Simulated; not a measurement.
# What other settings do to the phonons of Y2N monolayer

Which inputs matter for the phonons of Y2N monolayer, and which break the run?

Main program and level: unnamed code; DFT LDA, scalar-relativistic, plane waves, PAW; PAW set soft_1.

**1. Starting point**

The cell holds 3 atoms: 1 N and 2 Y. Cell: a = 3.369 Å, b = 3.369 Å, c = 28.600 Å, α = 90.0°, β = 90.0°, γ = 120.0°. Vacuum lies along c.

As a file:

```cif
data_structure
_symmetry_space_group_name_H-M 'P 1'
_symmetry_Int_Tables_number 1
_cell_length_a 3.3689
_cell_length_b 3.3689
_cell_length_c 28.6000
_cell_angle_alpha 90.000
_cell_angle_beta 90.000
_cell_angle_gamma 120.000
_cell_volume 281.11
loop_
_atom_site_label
_atom_site_type_symbol
_atom_site_fract_x
_atom_site_fract_y
_atom_site_fract_z
_atom_site_occupancy
N1 N 0.00000 0.00000 0.34965 1
Y2 Y 0.33333 0.66667 0.39577 1
Y3 Y 0.66667 0.33333 0.30353 1
```

**2. Linear response at the zone centre**

The cell comes from relaxations at this level that are not shown. The zone centre comes first: it holds the modes that light can see, as far as symmetry allows. No field response is asked, since the mesh shows no gap.

The input, input.yaml:

```yaml
crystal:
  lattice:
    - [3.3689268985, 0.0, 0.0]
    - [-1.6844634492, 2.9175762776, 0.0]
    - [0.0, 0.0, 28.6]
  atoms:
    - { symbol: "N", position: [0.0, 0.0, 0.3496503497] }
    - { symbol: "Y", position: [0.3333333333, 0.6666666667, 0.3957678431] }
    - { symbol: "Y", position: [0.6666666667, 0.3333333333, 0.3035328562] }
  periodic: [true, true, false]
kpoints:
  mp_grid: { grid: [18, 18, 1] }
hamiltonian:
  xc: lda
  pseudopotentials: { kind: paw, paw: { folder: soft_1 }, xc_functional: pbe }
scf:
  occupations: { method: methfessel_paxton, width: 0.2 }
output:
  eigenvalues: true
phonons:
  method: dfpt
```

Command:

```bash
> dft run input.yaml --threads 4 --pin off --max-ram 16384MiB --backend cpu --events-out ev --progress --plain --runs-dir out
```

Numbers of over 12 decimals in the logs are rounded to 6 here.

The log of the run:

```text
Warning: crystal.symmetry: narrowed to the stabiliser of the run's FFT grids — unitary ops 12 → 6. A phonons.method: dfpt run fills in the rows of the dynamical matrix that it does not solve by its symmetry operations, which is exact only for operations that map its FFT grids onto themselves: filled in by any other, the frequencies could depend on the order in which like atoms are typed, or, by more than the grids' own error, on where the crystal sits among the grids' points. Excluded: 6 operations. The run can therefore solve more perturbations, solve them on more k-points, or both, and cost more. [rest of the remark cut]
Engine: dft, aarch64-unknown-linux-gnu
Pseudopotentials: kind: paw
Pseudopotential: N, paw, valence charge 5, recommended cutoff 420 eV (normal), soft_1/N.paw
Pseudopotential: Y, paw, valence charge 11, recommended cutoff 420 eV (normal), soft_1/Y.paw
Functional definition: SPW92
  exchange = slater_x
  correlation = pw_c
Crystal: 3 atoms, lattice volume = 281.112 Å³
Basis set: ecut = 420 eV, 5555 PW (Γ), exchange–correlation on 48×48×384 points (8 copies of the dense FFT grid, shifted against one another)
Bands: 18, of which v1, the nominal top of the filled ones, is band 14 counted from 1 (13 counted from 0)
Symmetry: 12 space group operations
k-points: 91 of 324 (irreducible under 2 space group operations, time reversal used)
Non-local potential: N, projectors of the file, l = 0: 2, l = 1: 2, l = 2: 1
Non-local potential: Y, projectors of the file, l = 0: 3, l = 1: 2, l = 2: 2, l = 3: 1
PAW form: soft (Blöchl's): semilocal exchange-correlation on the pseudo side does not see the compensation charge
PAW frozen core: N, regenerated for the run's functional, and the local potential with it (the file was generated under x = pbe(κ = 0.804, μ = 0.219515), c = pbe(β = 0.066725))
PAW frozen core: Y, regenerated for the run's functional, and the local potential with it (the file was generated under x = pbe(κ = 0.804, μ = 0.219515), c = pbe(β = 0.066725))
PAW one-centre angular grid: N, 110 points (default); XC on 64 Gauss nodes
PAW one-centre angular grid: Y, 590 points (default); XC on 64 Gauss nodes
Initial density: superposition of atomic densities (neutral atoms: chi_scale 0, normalization atom)
Initial wavefunctions: pseudopotential atomic-orbital guess
Functional: x = slater, c = lda
SCF iter   1: F=—  HF=-7872.749908 eV  |F-HF|=—  |Δ(HF+E_count)|=         —  Δρ=5.45e-2  dr2=2.56e1  ethr=3.10e-3  ⟨swp⟩=10.3  Hψ=12796  notcnv=0
preconditioner: auto → LDOS  [metal: Δε(μ)=0.018 eV  Ē_g=7.083 eV  σ=0.200 eV  W_gap=0.08  n_scr=16 (ndim 8)  ℏωp=6.6 eV  f_vac=0.705  D(μ)=2.94/eV (n_scr^D=12)  β→1.0]
SCF iter   2: F=—  HF=-7867.855195 eV  |F-HF|=—  |Δ(HF+E_count)|=    4.89e0  S|Δr|=    0.00e0  Δρ=3.24e-2  dr2=2.27e0  ethr=3.10e-3  ⟨swp⟩=5.7  Hψ=5717  notcnv=0
SCF iter   3: F=—  HF=-7867.493072 eV  |F-HF|=—  |Δ(HF+E_count)|=   3.62e-1  S|Δr|=    0.00e0  Δρ=1.02e-2  dr2=5.75e-1  ethr=3.10e-3  ⟨swp⟩=3.8  Hψ=4555  notcnv=0
SCF iter   4: F=—  HF=-7867.401425 eV  |F-HF|=—  |Δ(HF+E_count)|=   9.16e-2  S|Δr|=    0.00e0  Δρ=1.69e-3  dr2=1.82e-2  ethr=2.13e-3  ⟨swp⟩=1.8  Hψ=2722  notcnv=0
SCF iter   5: F=—  HF=-7867.397799 eV  |F-HF|=—  |Δ(HF+E_count)|=   3.63e-3  S|Δr|=    0.00e0  Δρ=3.29e-4  dr2=4.84e-4  ethr=6.74e-5  ⟨swp⟩=3.3  Hψ=3293  notcnv=0
SCF iter   6: F=—  HF=-7867.397866 eV  |F-HF|=—  |Δ(HF+E_count)|=   6.76e-5  S|Δr|=    0.00e0  Δρ=8.81e-5  dr2=1.82e-5  ethr=1.79e-6  ⟨swp⟩=3.6  Hψ=3798  notcnv=0
SCF iter   7: F=—  HF=-7867.397869 eV  |F-HF|=—  |Δ(HF+E_count)|=   3.00e-6  S|Δr|=    0.00e0  Δρ=2.99e-5  dr2=4.65e-6  ethr=6.76e-8  ⟨swp⟩=3.3  Hψ=3874  notcnv=0
SCF iter   8: F=—  HF=-7867.397870 eV  |F-HF|=—  |Δ(HF+E_count)|=   9.14e-7  S|Δr|=    0.00e0  Δρ=1.31e-5  dr2=5.95e-7  ethr=1.72e-8  ⟨swp⟩=2.9  Hψ=3308  notcnv=0
SCF iter   9: F=—  HF=-7867.397866 eV  |F-HF|=—  |Δ(HF+E_count)|=   4.00e-6  S|Δr|=    0.00e0  Δρ=2.55e-6  dr2=3.56e-8  ethr=2.20e-9  ⟨swp⟩=3.7  Hψ=3553  notcnv=0
SCF iter  10: F=—  HF=-7867.397866 eV  |F-HF|=—  |Δ(HF+E_count)|=   4.73e-8  S|Δr|=    0.00e0  Δρ=6.81e-7  dr2=2.91e-9  ethr=1.32e-10  ⟨swp⟩=3.4  Hψ=3354  notcnv=0
SCF iter  11: F=—  HF=-7867.397866 eV  |F-HF|=—  |Δ(HF+E_count)|=   6.06e-9  S|Δr|=    0.00e0  Δρ=2.10e-7  dr2=1.51e-10  ethr=1.08e-11  ⟨swp⟩=3.4  Hψ=3506  notcnv=0
SCF iter  12: F=—  HF=-7867.397866 eV  |F-HF|=—  |Δ(HF+E_count)|=  4.67e-10  S|Δr|=    0.00e0  Δρ=7.11e-8  dr2=1.70e-11  ethr=1.00e-12  ⟨swp⟩=3.4  Hψ=3409  notcnv=0
SCF iter  13: F=-7867.397866 eV  HF=-7867.397866 eV  |F-HF|=9.09e-12  |Δ(HF+E_count)|=  4.09e-10  S|Δr|=    0.00e0  Δρ=9.00e-9  dr2=2.32e-13  ethr=1.00e-12  ⟨swp⟩=15.2  Hψ=14819  notcnv=0
SCF 1 converged in 13 iterations: F = -7867.397866 eV  dr2 = 2.32e-13
  greatest PAW one-centre occupation: 0.992 electrons in one spin orbital (limit 2), on the Y atom at site 2 (counted from 0), in its partial waves of l = 0
DFPT response loops at Γ: preconditioner auto → none (partly filled bands, converged f_vac=0.707); β = 0.50; Broyden in place of MSR1
SCF converged after 13 iterations
Stability not checked: this state was not tested for a lower state beside it, because cold or Methfessel-Paxton smearing, or corrected tetrahedra, fill the levels in a way that the test cannot read (fill_not_monotonic; see scf.lower_state_search)
Free energy (F): -7867.397866 eV
Harris-Foulkes:  -7867.397866 eV  (|F-HF|=9.09e-12)
Internal energy: -7867.397058 eV  (E = F + TS)
E sigma→0 (E₀):  -7867.397664 eV
Entropy (-TS):   -0.000808 eV (-0.269 meV/atom)
Fermi energy:    -4.165145 eV
--- Per-component energies (eV) ---
  E_band       = -604.712098
  E_kinetic    = 766.383318
  E_local      = -39127.666857  (includes V_loc(G=0)·N_el)
  E_nonlocal   = 97.656127
  E_hartree    = 19125.134043
  E_xc         = -415.008871
  E_vxc        = -487.814127  (∫ρ·V_xc dr)
  E_paw        = -5547.857444  (= ΣΔE_a)
  E_vpaw       = -103.539519  (= ΣTr[D̂ρ^β])
  E_aug_tail   = 0.000860  (compensation charges beyond the density's cutoff)
  E_ewald      = 17233.222551
  E_core_change = 0.739214  (= ΣΔE_core)
  E_smearing   = -0.000808  (= −TS)
  E_closure    = 0.000000  (closes the sum)
  Σ components = -7867.397866   (vs F -7867.397866, Δ=0.00e0)
--- Band table (eV; the first three rows and the last of 91) ---
  k-point 0: bands = [... 10 lower, -7.7981, -7.7981, -5.8638, -4.7494, -3.3881, -2.4220, -2.4220, -1.9042]
  k-point 1: bands = [... 10 lower, -7.8912, -7.7881, -5.7417, -4.7523, -3.3384, -2.7828, -2.3536, -1.7111]
  k-point 2: bands = [... 10 lower, -8.0984, -7.7619, -5.4568, -4.7518, -3.3643, -3.1495, -2.1561, -1.6955]
  k-point 90: bands = [... 10 lower, -8.1155, -7.8691, -4.3763, -3.9465, -3.6363, -3.1697, -1.3543, -1.1741]
--- Phonons (Γ-DFPT): 6 representative perturbations + reference, on 91 of 324 k-points (Σ response iterations 30) ---
  ASR residual: 1.211e-5 → 0.000e0 eV/Å²; symmetrization residual: 4.086e-6 eV/Å²
  The last average, over the group as it would stand without the narrowing to the FFT grids, took up to 1.254e-6 eV/Å² of the zone centre's force constants
  ASR residual per site (eV/Å²): 3.69e-6 1.21e-5 9.89e-6
  Γ frequencies (cm⁻¹): 0.00 0.00 0.00 137.27 137.27 201.95 334.37 427.83 427.83
  non-analytic LO–TO correction: not included (Born effective charges unavailable; polar crystals: no LO–TO splitting at Γ)
```

Run time: 1.8 min. Hardware: 4 threads of Arm Neoverse V1, shared host; peak memory 1.7 GiB.

This step gave:

- gap on the k-mesh: 0 eV
- sum-rule residual before enforcement: 1.21e-5 eV/Å²
- point group: -3m
- area per atom: 3.276 Å²
- highest optical mode at the zone centre (no LO-TO term): 427.8 cm⁻¹
- lowest optical zone-centre mode: 137.3 cm⁻¹

Patterns of degenerate modes are one choice out of their space. The modes at Γ (shares of kinetic energy by element, %):

| mode | frequency (cm⁻¹) | symmetry | N % | Y % |
| --- | --- | --- | --- | --- |
| 1 | 0.0 | acoustic | 7 | 93 |
| 2 | 0.0 | acoustic | 7 | 93 |
| 3 | 0.0 | acoustic | 7 | 93 |
| 4 | 137.3 | Eg | 0 | 100 |
| 5 | 137.3 | Eg | 0 | 100 |
| 6 | 201.9 | A1g | 0 | 100 |
| 7 | 334.4 | A2u | 93 | 7 |
| 8 | 427.8 | Eu | 93 | 7 |
| 9 | 427.8 | Eu | 93 | 7 |

Displacements in mode 4 (137.3 cm⁻¹), the largest set to 1:
```
N1   0.00  0.00  0.00
Y2   0.87 -1.00  0.00
Y3  -0.87  1.00  0.00
```

Displacements in mode 9 (427.8 cm⁻¹), the largest set to 1:
```
N1   0.00  1.00  0.00
Y2   0.00 -0.08  0.00
Y3   0.00 -0.08  0.00
```

Before it was imposed, the acoustic sum rule was missed by 1.2e-5 eV/Å². Small misses are needed for a sound result but don't prove that mesh and cutoff are converged. The lowest optical mode is real, 137 cm⁻¹.

**3. Response at finite wavevector**

Stability and thermal properties need the whole zone. Linear response on a 6×6×1 q mesh gives force constants as far as a supercell of that size would.

Edit input.yaml of step 2 so:

```diff
@@ -21 +21,10 @@
   method: dfpt
+  qmesh: [6, 6, 1]
+  temperatures: { t_max: 1000, t_step: 50 }
+  qpath:
+    path:
+      - [0.0, 0.0, 0.0]
+      - [0.5, 0.0, 0.0]
+      - [0.33333333, 0.33333333, 0.0]
+      - [0.0, 0.0, 0.0]
+    npoints: 10
```

The log of the run:

```text
[...]
Crystal: 3 atoms, lattice volume = 281.112 Å³
Basis set: ecut = 420 eV, 5555 PW (Γ), exchange–correlation on 48×48×384 points (8 copies of the dense FFT grid, shifted against one another)
Bands: 18, of which v1, the nominal top of the filled ones, is band 14 counted from 1 (13 counted from 0)
Symmetry: 12 space group operations
k-points: 37 of 324 (irreducible under 6 space group operations, time reversal used)
[...]
SCF iter   1: F=—  HF=-7872.749940 eV  |F-HF|=—  |Δ(HF+E_count)|=         —  Δρ=5.45e-2  dr2=2.56e1  ethr=3.10e-3  ⟨swp⟩=10.3  Hψ=5208  notcnv=0
[...]
SCF iter  12: F=-7867.397866 eV  HF=-7867.397866 eV  |F-HF|=9.09e-13  |Δ(HF+E_count)|=  5.90e-10  S|Δr|=    0.00e0  Δρ=3.17e-8  dr2=2.69e-12  ethr=1.00e-12  ⟨swp⟩=16.8  Hψ=6577  notcnv=0
SCF 1 converged in 12 iterations: F = -7867.397866 eV  dr2 = 2.69e-12
[...]
phonons: the bands overlap, so this run is a metal and interpolates without the dipole-dipole term. If the crystal is really an insulator or semiconductor, its LO-TO splitting is missing
NSCF: frozen V_eff on 37 k-points
WARN: eigensolver did not converge in 4 slots of this pass, the one above among them; of largest residual over every band (k=18): 1 band(s) unlocked (lowest unlocked band 17, counted from 0; max residual 8.31e-4 eV among the unlocked bands, 8.31e-4 eV over every band); of lowest unlocked band (k=13): band 17
[...]
DFPT response loops at q = (0, 0, 0) (fractional): preconditioner auto → none (partly filled bands, converged f_vac=0.707); β = 0.50; Broyden in place of MSR1
[...]
SCF converged after 12 iterations
[...]
Free energy (F): -7867.397866 eV
[...]
Internal energy: -7867.397058 eV  (E = F + TS)
E sigma→0 (E₀):  -7867.397664 eV
Entropy (-TS):   -0.000808 eV (-0.269 meV/atom)
Fermi energy:    -4.165143 eV
[...]
--- Band table (eV; the first three rows and the last of 37) ---
  k-point 0: bands = [... 10 lower, -7.7981, -7.7981, -5.8638, -4.7494, -3.3881, -2.4220, -2.4220, -1.9042]
  k-point 1: bands = [... 10 lower, -7.8912, -7.7881, -5.7417, -4.7523, -3.3384, -2.7828, -2.3536, -1.7111]
  k-point 2: bands = [... 10 lower, -8.0984, -7.7619, -5.4568, -4.7518, -3.3643, -3.1495, -2.1561, -1.6955]
  k-point 36: bands = [... 10 lower, -8.3529, -7.7495, -3.7726, -3.7726, -3.7717, -2.8047, -1.3306, -1.3306]
--- Phonons (Γ-DFPT): 6 representative perturbations + reference (Σ response iterations 28) ---
  ASR residual: 7.664e-5 → 0.000e0 eV/Å²; symmetrization residual: 3.894e-6 eV/Å²
[...]
ASR residual per site (eV/Å²): 7.66e-5 9.24e-6 8.43e-6
  Γ frequencies (cm⁻¹): 0.00 0.00 0.00 137.27 137.27 201.95 334.37 427.83 427.83
--- Phonons (arbitrary-q DFPT): 7 irreducible q on the 6×6×1 mesh ---
  q = [0.0000, 0.0000, 0.0000] (star 1, of the zone-centre solve; hermiticity 8.91e-7, symmetrization 6.23e-11, taken by the last average 1.34e-7): -0.00 0.00 0.00 137.27 137.27 201.95 334.37 427.83 427.83
  q = [0.0000, 0.1667, 0.0000] (star 6, 9 solved perturbations on 171 of 324 k-point pairs; hermiticity 3.86e-7, symmetrization 1.72e-10, taken by the last average 5.96e-8): 35.81 64.77 101.76 140.85 153.05 203.76 340.45 424.35 430.06
[...]
q = [0.1667, 0.1667, 0.0000] (star 6, 6 solved perturbations in 1485 linear systems a pass and spin channel, the states on 324 of 324 k-point pairs; hermiticity 5.42e-7, symmetrization 1.93e-10, taken by the last average 9.78e-8): 81.40 104.56 138.01 156.72 176.04 203.20 377.30 425.47 438.63
[...]
sum rule: each row above includes the acoustic sum rule's correction from the zone centre's row sums; it moved no ω² by more than (1.22 cm⁻¹)²
  mesh force constants: q→R imaginary residual 1.61e-18; ASR residual 7.664e-5 → 0.000e0 eV/Å²; symmetrization residual 3.553e-15 eV/Å²
  interpolated dispersion: 31 rows × 9 modes
  density of states and harmonic sums: on the 24×24×1 q-mesh, interpolated from the force constants of a 6×6×1 supercell (no non-analytic term)
  largest difference from the sums on the solved wave vectors: F 2.66e-2 eV, S 3.33e-5 and C_V 6.73e-6 eV/K
  zero-point energy: 0.131661 eV/cell   skipped modes (ω ≤ 0): 3   left out of the sums: 5.79e-4 of the cell's modes: C_V's classical limit lies that fraction below 3 k_B per atom; for a crystal, a wire or a layer, F and S can be off by more, and a phonons.interpolated_qmesh denser along its periods is the remedy for the sampling
```

The job ended after 26 min (4 threads; peak memory 3.5 GiB; 1.7 h of CPU time).

Numbers from this step:

- sum-rule residual before enforcement: 7.66e-5 eV/Å²
- lowest frequency on the path: 0 cm⁻¹
- highest frequency on the path or at a solved wavevector: 448.6 cm⁻¹
- mean frequency: 236.1 cm⁻¹
- lowest mode on the q mesh (acoustic modes at Γ apart): 35.81 cm⁻¹
- zero-point energy per atom: 43.89 meV
- heat capacity at 300 K: 21.93 J/(mol atoms K)
- vibrational entropy at 300 K: 27.90 J/(mol atoms K)
- edges of the widest gap between branches, on path and mesh: 219.3, 333.3 cm⁻¹

Frequencies (cm⁻¹) solved at each irreducible wavevector; negative means imaginary. Frequencies by wavevector, by row:

| q in reciprocal lattice units | star | mode 1 | mode 2 | mode 3 | mode 4 | mode 5 | mode 6 | mode 7 | mode 8 | mode 9 |
| --- | --- | --- | --- | --- | --- | --- | --- | --- | --- | --- |
| 0 0 0 | 1 | 0 | 0 | 0 | 137.3 | 137.3 | 201.9 | 334.4 | 427.8 | 427.8 |
| 0 0.1667 0 | 6 | 35.8 | 64.8 | 101.8 | 140.8 | 153.1 | 203.8 | 340.4 | 424.4 | 430.1 |
| 0 0.3333 0 | 6 | 99.8 | 110.9 | 146.5 | 147.7 | 187.4 | 207 | 379 | 431.2 | 432.4 |
| 0 -0.5 0 | 3 | 118.6 | 134 | 135.5 | 146.3 | 178.8 | 211.4 | 385.7 | 430.8 | 443.6 |
| 0.1667 0.1667 0 | 6 | 81.4 | 104.6 | 138 | 156.7 | 176 | 203.2 | 377.3 | 425.5 | 438.6 |
| 0.1667 0.3333 0 | 12 | 127.1 | 133.5 | 141.9 | 163.5 | 186.7 | 209.9 | 391 | 433.7 | 444.9 |
| 0.3333 0.3333 0 | 2 | 137.3 | 137.3 | 164.9 | 176.7 | 176.7 | 219.3 | 394.6 | 443 | 443 |

Symmetry leaves 7 wavevectors to solve. The lowest mode among them, the acoustic zeros apart, lies at q = (0, 0.167, 0) and is real, 35.8 cm⁻¹.

**4. Test: another q mesh**

The change under test: another q mesh. The response couples k to k + q. Against the base run the input also has a cap on SCF iterations.

This step: DFT LDA, scalar-relativistic, plane waves, PAW.

Edit input.yaml of step 3 so:

```diff
@@ -17,2 +17,3 @@
   occupations: { method: methfessel_paxton, width: 0.2 }
+  max_iter: 90
 output:
@@ -21,3 +22,3 @@
   method: dfpt
-  qmesh: [6, 6, 1]
+  qmesh: [5, 5, 3]
   temperatures: { t_max: 1000, t_step: 50 }
```

The log of the run:

```text
Error: invalid value for `phonons.qmesh`: entry 3 is 3, along the vector that a slab does not repeat; type 1
```

Run time: 0.12 s. Hardware: 4 threads; peak memory 0.095 GiB.

The input was rejected at the start.

The program's message: “Error: invalid value for `phonons.qmesh`: entry 3 is 3, along the vector that a slab does not repeat; type 1”

The fault put into the input: a q mesh that the k mesh doesn't hold.

[end of part 1 of 2]

[Logs are printed without paths, hosts, clocks, repeated set-up lines and the standing remarks that a program may print on its own settings, such as how far it seeks lower states.]

[Hosts, paths, dates, database ids (printed as entryN), source tags and the programs' standing remarks are cut or masked in the printed files.]
